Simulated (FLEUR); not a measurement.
## Collinear magnetic orders of NbRu with FLEUR

A self-consistent run ends on one state, which hangs on the start. Several orders of NbRu are started in FLEUR and their energies compared.

Program: FLEUR MaX-R8.1. Level of theory: LDA (VWN); all-electron FLAPW, Dirac cores, scalar-relativistic bands. Results are calculated unless marked as measured.

This is a report of a sequence of runs, with most program output left out.

## 1. Set-up

Symmetry: Pm-3m, No. 221, cubic system. Conventional cell: a = 3.184 Å, b = 3.184 Å, c = 3.184 Å, α = 90.00°, β = 90.00°, γ = 90.00°. Nb has 8 Ru at 2.76 Å nearest. Nearest to Ru lie 8 Nb at 2.76 Å. Farther neighbours are not listed.

## 2. Order 1, typed as ferro ++

The parallel start is the test of whether parallel moments hold.

inpgen writes inp.xml from crystal.txt; cutoffs, mixing, functional, smearing and local orbitals are then set in the file. The k list default-1 (kpts.xml, not shown) is a Γ-centred 8×8×8 mesh; where the ranks do not divide the number of points, some are split in two of half the weight.

The input, inp.xml:

```
<?xml version="1.0" encoding="UTF-8" standalone="no"?>
<fleurInput fleurInputVersion="0.39">
   <comment>
      NbRu
   </comment>
   <calculationSetup>
      <cutoffs Kmax="3.6" Gmax="10.8" GmaxXC="10.8" numbands="0"/>
      <scfLoop itmax="90" minDistance="0.00002" maxIterBroyd="15" imix="Anderson" alpha="0.05" precondParam="0.0" spinf="2.0" sdNocoIR="T"/>
      <coreElectrons ctail="T" frcor="F" kcrel="0" coretail_lmax="0"/>
      <xcFunctional name="vwn" relativisticCorrections="F"/>
      <magnetism jspins="2"/>
      <soc l_soc="F" theta="0.0" phi="0.0" spav="F"/>
      <expertModes spex="0" secvar="F"/>
      <geometryOptimization l_f="F" forcealpha="1.0" forcemix="BFGS" epsdisp="0.00001" epsforce="0.00001"/>
      <ldaU l_linMix="F" mixParam="0.05" spinf="1.0"/>
   </calculationSetup>
   <cell>
      <bzIntegration valenceElectrons="27.0" mode="hist" fermiSmearingEnergy="0.00110248">
         <kPointListSelection listName="default-1"/>
         <xi:include xmlns:xi="http://www.w3.org/2001/XInclude" href="kpts.xml"> </xi:include>
      </bzIntegration>
      <xi:include xmlns:xi="http://www.w3.org/2001/XInclude" href="sym.xml"> </xi:include>
      <bulkLattice scale="1.0">
         <bravaisMatrix>
            <row-1>    6.0168879807264002     0.0000000000000000     0.0000000000000000</row-1>
            <row-2>    0.0000000000000000     6.0168879807264002     0.0000000000000000</row-2>
            <row-3>    0.0000000000000000     0.0000000000000000     6.0168879807264002</row-3>
         </bravaisMatrix>
      </bulkLattice>
   </cell>
   <atomSpecies>
      <species name="Niobium (N1.000" element="Nb" atomicNumber="41">
         <mtSphere radius="2.54" gridPoints="839" logIncrement="0.015"/>
         <atomicCutoffs lmax="10" lnonsphr="8"/>
         <electronConfig flipSpins="F">
            <coreConfig>(1s1/2) (2s1/2) (2p1/2) (2p3/2) (3s1/2) (3p1/2) (3p3/2) (3d3/2) (3d5/2)</coreConfig>
            <valenceConfig>(4s1/2) (4p1/2) (4p3/2) (5s1/2) (4d3/2) (4d5/2)</valenceConfig>
            <stateOccupation state="(5s1/2)" spinUp="0.5" spinDown="0.5"/>
            <stateOccupation state="(4d3/2)" spinUp="0.8" spinDown="0.8"/>
            <stateOccupation state="(4d5/2)" spinUp="1.7" spinDown="0.7"/>
         </electronConfig>
         <energyParameters s="5" p="5" d="4" f="4"/>
         <lo type="SCLO" l="0" n="4" eDeriv="0"/>
         <lo type="SCLO" l="1" n="4" eDeriv="0"/>
      </species>
      <species name="Ruthenium 1.501" element="Ru" atomicNumber="44">
         <mtSphere radius="2.54" gridPoints="839" logIncrement="0.015"/>
         <atomicCutoffs lmax="10" lnonsphr="8"/>
         <electronConfig flipSpins="F">
            <coreConfig>(1s1/2) (2s1/2) (2p1/2) (2p3/2) (3s1/2) (3p1/2) (3p3/2) (4s1/2) (3d3/2) (3d5/2)</coreConfig>
            <valenceConfig>(4p1/2) (4p3/2) (5s1/2) (4d3/2) (4d5/2)</valenceConfig>
            <stateOccupation state="(5s1/2)" spinUp="0.5" spinDown="0.5"/>
            <stateOccupation state="(4d3/2)" spinUp="1.4" spinDown="1.4"/>
            <stateOccupation state="(4d5/2)" spinUp="2.8505" spinDown="1.3495"/>
         </electronConfig>
         <energyParameters s="5" p="5" d="4" f="4"/>
         <lo type="SCLO" l="1" n="4" eDeriv="0"/>
      </species>
   </atomSpecies>
   <atomGroups>
      <atomGroup species="Niobium (N1.000">
         <relPos label="                   1">.0000000000 .0000000000 .0000000000</relPos>
         <force calculate="T" relaxXYZ="TTT"/>
      </atomGroup>
      <atomGroup species="Ruthenium 1.501">
         <relPos label="                   2">1.000/2.000 1.000/2.000 1.000/2.000</relPos>
         <force calculate="T" relaxXYZ="TTT"/>
      </atomGroup>
   </atomGroups>
   <output dos="F" band="F" slice="F">
      <bandDOS minEnergy="-.5*Htr" maxEnergy="0.5*Htr" sigma="0.015" storeEVData="T"/>
      <plotting iplot="0" polar="F">
         <plot TwoD="T" vec1="  1.0  0.0  0.0" vec2="  0.0  1.0  0.0" vec3="  0.0  0.0  1.0" zero="  0.0  0.0  0.0" file="plot"/>
      </plotting>
      <moessbauerParams electricFieldGradient="F" isomerShift="F" coreHyperfine="F" valenceHyperfine="F"/>
   </output>
</fleurInput>
```

The input, crystal.txt:

```
NbRu
&input film=F cartesian=F /
3.18400000000  0.00000000000  0.00000000000
0.00000000000  3.18400000000  0.00000000000
0.00000000000  0.00000000000  3.18400000000
1.8897261246
1.0 1.0 1.0

2
41 0.00000000000  0.00000000000  0.00000000000 : 1.000
44 0.50000000000  0.50000000000  0.50000000000 : 1.501

&kpt div1=8 div2=8 div3=8 gamma=T /
```

Command:

```bash
OMP_NUM_THREADS=1 inpgen -f crystal.txt > inpgen.log  # inp.xml is then edited as shown
OMP_NUM_THREADS=1 mpirun -n 4 fleur_MPI > fleur.log
```

The job ended after 19 s (4 MPI ranks of Intel Xeon 6975P-C (Granite Rapids), shared host; peak memory 0.24 GiB; 76 s of CPU time).

Numbers from this step:

| Quantity | Value |
| --- | --- |
| free energy | -227049.7529 eV |
| program's band gap on this mesh (in a metal only a level spacing) | 2.80e-5 eV |
| final state | non-magnetic |

After 55 cycles the seed has died away: no moment is left.

## 3. Run 2 (antiferro q=(0,0,1/2) +-+-)

Reversing part of the moments tests the sign of the couplings between them.

The cell is doubled to 4 atoms to hold this order. The mesh is halved along the doubled vector, so that both cells sample the same points. The k list default-1 (kpts.xml, not shown) is a Γ-centred 8×8×4 mesh.

inp.xml: that of step 2 with these lines changed.

```diff
@@ -17,3 +17,3 @@
    <cell>
-      <bzIntegration valenceElectrons="27.0" mode="hist" fermiSmearingEnergy="0.00110248">
+      <bzIntegration valenceElectrons="54.0" mode="hist" fermiSmearingEnergy="0.00110248">
          <kPointListSelection listName="default-1"/>
@@ -26,3 +26,3 @@
             <row-2>    0.0000000000000000     6.0168879807264002     0.0000000000000000</row-2>
-            <row-3>    0.0000000000000000     0.0000000000000000     6.0168879807264002</row-3>
+            <row-3>    0.0000000000000000     0.0000000000000000    12.0337759614528004</row-3>
          </bravaisMatrix>
@@ -45,2 +45,16 @@
       </species>
+      <species name="Niobium (N-1.000" element="Nb" atomicNumber="41">
+         <mtSphere radius="2.54" gridPoints="839" logIncrement="0.015"/>
+         <atomicCutoffs lmax="10" lnonsphr="8"/>
+         <electronConfig flipSpins="F">
+            <coreConfig>(1s1/2) (2s1/2) (2p1/2) (2p3/2) (3s1/2) (3p1/2) (3p3/2) (3d3/2) (3d5/2)</coreConfig>
+            <valenceConfig>(4s1/2) (4p1/2) (4p3/2) (5s1/2) (4d3/2) (4d5/2)</valenceConfig>
+            <stateOccupation state="(5s1/2)" spinUp="0.5" spinDown="0.5"/>
+            <stateOccupation state="(4d3/2)" spinUp="0.8" spinDown="0.8"/>
+            <stateOccupation state="(4d5/2)" spinUp="0.7" spinDown="1.7"/>
+         </electronConfig>
+         <energyParameters s="5" p="5" d="4" f="4"/>
+         <lo type="SCLO" l="0" n="4" eDeriv="0"/>
+         <lo type="SCLO" l="1" n="4" eDeriv="0"/>
+      </species>
       <species name="Ruthenium 1.501" element="Ru" atomicNumber="44">
@@ -58,2 +72,15 @@
       </species>
+      <species name="Ruthenium -1.501" element="Ru" atomicNumber="44">
+         <mtSphere radius="2.54" gridPoints="839" logIncrement="0.015"/>
+         <atomicCutoffs lmax="10" lnonsphr="8"/>
+         <electronConfig flipSpins="F">
+            <coreConfig>(1s1/2) (2s1/2) (2p1/2) (2p3/2) (3s1/2) (3p1/2) (3p3/2) (4s1/2) (3d3/2) (3d5/2)</coreConfig>
+            <valenceConfig>(4p1/2) (4p3/2) (5s1/2) (4d3/2) (4d5/2)</valenceConfig>
+            <stateOccupation state="(5s1/2)" spinUp="0.5" spinDown="0.5"/>
+            <stateOccupation state="(4d3/2)" spinUp="1.4" spinDown="1.4"/>
+            <stateOccupation state="(4d5/2)" spinUp="1.3495" spinDown="2.8505"/>
+         </electronConfig>
+         <energyParameters s="5" p="5" d="4" f="4"/>
+         <lo type="SCLO" l="1" n="4" eDeriv="0"/>
+      </species>
    </atomSpecies>
@@ -64,4 +91,12 @@
       </atomGroup>
+      <atomGroup species="Niobium (N-1.000">
+         <relPos label="                   2">.0000000000 .0000000000 1.000/2.000</relPos>
+         <force calculate="T" relaxXYZ="TTT"/>
+      </atomGroup>
       <atomGroup species="Ruthenium 1.501">
-         <relPos label="                   2">1.000/2.000 1.000/2.000 1.000/2.000</relPos>
+         <relPos label="                   3">1.000/2.000 1.000/2.000 1.000/4.000</relPos>
+         <force calculate="T" relaxXYZ="TTT"/>
+      </atomGroup>
+      <atomGroup species="Ruthenium -1.501">
+         <relPos label="                   4">1.000/2.000 1.000/2.000 -1.000/4.000</relPos>
          <force calculate="T" relaxXYZ="TTT"/>
```

The input, crystal.txt:

```
NbRu
&input film=F cartesian=F /
3.18400000000  0.00000000000  0.00000000000
0.00000000000  3.18400000000  0.00000000000
0.00000000000  0.00000000000  6.36800000000
1.8897261246
1.0 1.0 1.0

4
41 0.00000000000  0.00000000000  0.00000000000 : 1.000
41 0.00000000000  0.00000000000  0.50000000000 : -1.000
44 0.50000000000  0.50000000000  0.25000000000 : 1.501
44 0.50000000000  0.50000000000  0.75000000000 : -1.501

&kpt div1=8 div2=8 div3=4 gamma=T /
```

It took 64 s on 4 MPI ranks; peak memory 0.41 GiB; 4.3 min of CPU time.

The spin moment in the muffin-tin sphere vanishes on all atoms.

This step gave:

```yaml
free_energy: -454099.5057 eV
final_state: non-magnetic
```

It ends in the same state without moments as the first start; the 2.0e-6 meV a seeded atom between them is numerical noise.

## 4. Order 3, typed as antiferro q=(0,1/2,1/2) +-+-

The cell is doubled to 4 atoms to hold this order. The mesh is halved along the doubled vector, so that both cells sample the same points. The k list default-1 (kpts.xml, not shown) is a Γ-centred 8×4×8 mesh.

inp.xml: that of step 3 with these lines changed.

```diff
@@ -25,4 +25,4 @@
             <row-1>    6.0168879807264002     0.0000000000000000     0.0000000000000000</row-1>
-            <row-2>    0.0000000000000000     6.0168879807264002     0.0000000000000000</row-2>
-            <row-3>    0.0000000000000000     0.0000000000000000    12.0337759614528004</row-3>
+            <row-2>    0.0000000000000000    12.0337759614528004     0.0000000000000000</row-2>
+            <row-3>    0.0000000000000000     6.0168879807264002     6.0168879807264002</row-3>
          </bravaisMatrix>
@@ -92,3 +92,3 @@
       <atomGroup species="Niobium (N-1.000">
-         <relPos label="                   2">.0000000000 .0000000000 1.000/2.000</relPos>
+         <relPos label="                   2">.0000000000 1.000/2.000 .0000000000</relPos>
          <force calculate="T" relaxXYZ="TTT"/>
@@ -96,3 +96,3 @@
       <atomGroup species="Ruthenium 1.501">
-         <relPos label="                   3">1.000/2.000 1.000/2.000 1.000/4.000</relPos>
+         <relPos label="                   3">1.000/2.000 .0000000000 1.000/2.000</relPos>
          <force calculate="T" relaxXYZ="TTT"/>
@@ -100,3 +100,3 @@
       <atomGroup species="Ruthenium -1.501">
-         <relPos label="                   4">1.000/2.000 1.000/2.000 -1.000/4.000</relPos>
+         <relPos label="                   4">1.000/2.000 1.000/2.000 1.000/2.000</relPos>
          <force calculate="T" relaxXYZ="TTT"/>
```

The input, crystal.txt:

```
NbRu
&input film=F cartesian=F /
3.18400000000  0.00000000000  0.00000000000
0.00000000000  6.36800000000  0.00000000000
0.00000000000  3.18400000000  3.18400000000
1.8897261246
1.0 1.0 1.0

4
41 0.00000000000  0.00000000000  0.00000000000 : 1.000
41 0.00000000000  0.50000000000  0.00000000000 : -1.000
44 0.50000000000  0.00000000000  0.50000000000 : 1.501
44 0.50000000000  0.50000000000  0.50000000000 : -1.501

&kpt div1=8 div2=4 div3=8 gamma=T /
```

The job ended after 97 s (4 MPI ranks; peak memory 0.47 GiB).

The spin moment in the muffin-tin sphere vanishes on all atoms.

Read from the output:

```yaml
free_energy: -454099.5057 eV
program_s_band_gap_on_this_mesh_in_a_metal_only_a_level_spacing: 5.00e-9 eV
final_state: non-magnetic
```

It ends in the same state without moments as the first start; the 2.1e-6 meV a seeded atom between them is numerical noise.

## 5. Start 4: antiferro q=(1/2,1/2,1/2) +-+-

An opposed order shows whether neighbours prefer unlike signs.

This order needs a doubled cell of 4 atoms. The mesh is halved along the doubled vector, so that both cells sample the same points. The k list default-1 (kpts.xml, not shown) is a Γ-centred 4×8×8 mesh.

inp.xml: that of step 4 with these lines changed.

```diff
@@ -24,5 +24,5 @@
          <bravaisMatrix>
-            <row-1>    6.0168879807264002     0.0000000000000000     0.0000000000000000</row-1>
-            <row-2>    0.0000000000000000    12.0337759614528004     0.0000000000000000</row-2>
-            <row-3>    0.0000000000000000     6.0168879807264002     6.0168879807264002</row-3>
+            <row-1>   12.0337759614528004     0.0000000000000000     0.0000000000000000</row-1>
+            <row-2>    6.0168879807264002     6.0168879807264002     0.0000000000000000</row-2>
+            <row-3>    6.0168879807264002     0.0000000000000000     6.0168879807264002</row-3>
          </bravaisMatrix>
@@ -92,3 +92,3 @@
       <atomGroup species="Niobium (N-1.000">
-         <relPos label="                   2">.0000000000 1.000/2.000 .0000000000</relPos>
+         <relPos label="                   2">1.000/2.000 .0000000000 .0000000000</relPos>
          <force calculate="T" relaxXYZ="TTT"/>
@@ -96,3 +96,3 @@
       <atomGroup species="Ruthenium 1.501">
-         <relPos label="                   3">1.000/2.000 .0000000000 1.000/2.000</relPos>
+         <relPos label="                   3">-1.000/4.000 1.000/2.000 1.000/2.000</relPos>
          <force calculate="T" relaxXYZ="TTT"/>
@@ -100,3 +100,3 @@
       <atomGroup species="Ruthenium -1.501">
-         <relPos label="                   4">1.000/2.000 1.000/2.000 1.000/2.000</relPos>
+         <relPos label="                   4">1.000/4.000 1.000/2.000 1.000/2.000</relPos>
          <force calculate="T" relaxXYZ="TTT"/>
```

The input, crystal.txt:

```
NbRu
&input film=F cartesian=F /
6.36800000000  0.00000000000  0.00000000000
3.18400000000  3.18400000000  0.00000000000
3.18400000000  0.00000000000  3.18400000000
1.8897261246
1.0 1.0 1.0

4
41 0.00000000000  0.00000000000  0.00000000000 : 1.000
41 0.50000000000  0.00000000000  0.00000000000 : -1.000
44 0.75000000000  0.50000000000  0.50000000000 : 1.501
44 0.25000000000  0.50000000000  0.50000000000 : -1.501

&kpt div1=4 div2=8 div3=8 gamma=T /
```

Run time: 56 s. Hardware: 4 MPI ranks; peak memory 0.39 GiB; 3.7 min of CPU time.

This step gave:

```yaml
free_energy: -454099.5057 eV
program_s_band_gap_on_this_mesh_in_a_metal_only_a_level_spacing: 2.42e-8 eV
final_state: non-magnetic
```

It ends in the same state without moments as the first start; the 4.8e-6 meV a seeded atom between them is numerical noise.

[end of part 1 of 2]

[Logs and program files are shortened in this print: banners, set-up blocks, solver, clock and traceback lines can be left out without a mark of their own.]

[Logs are printed without paths, hosts, clocks, repeated set-up lines and the standing remarks that a program may print on its own settings, such as how far it seeks lower states.]

[Hosts, paths, dates, database ids (printed as entryN), source tags and the programs' standing remarks are cut or masked in the printed files.]

[Where a cell is said to come from a database of computed structures, the database is the Materials Project.]
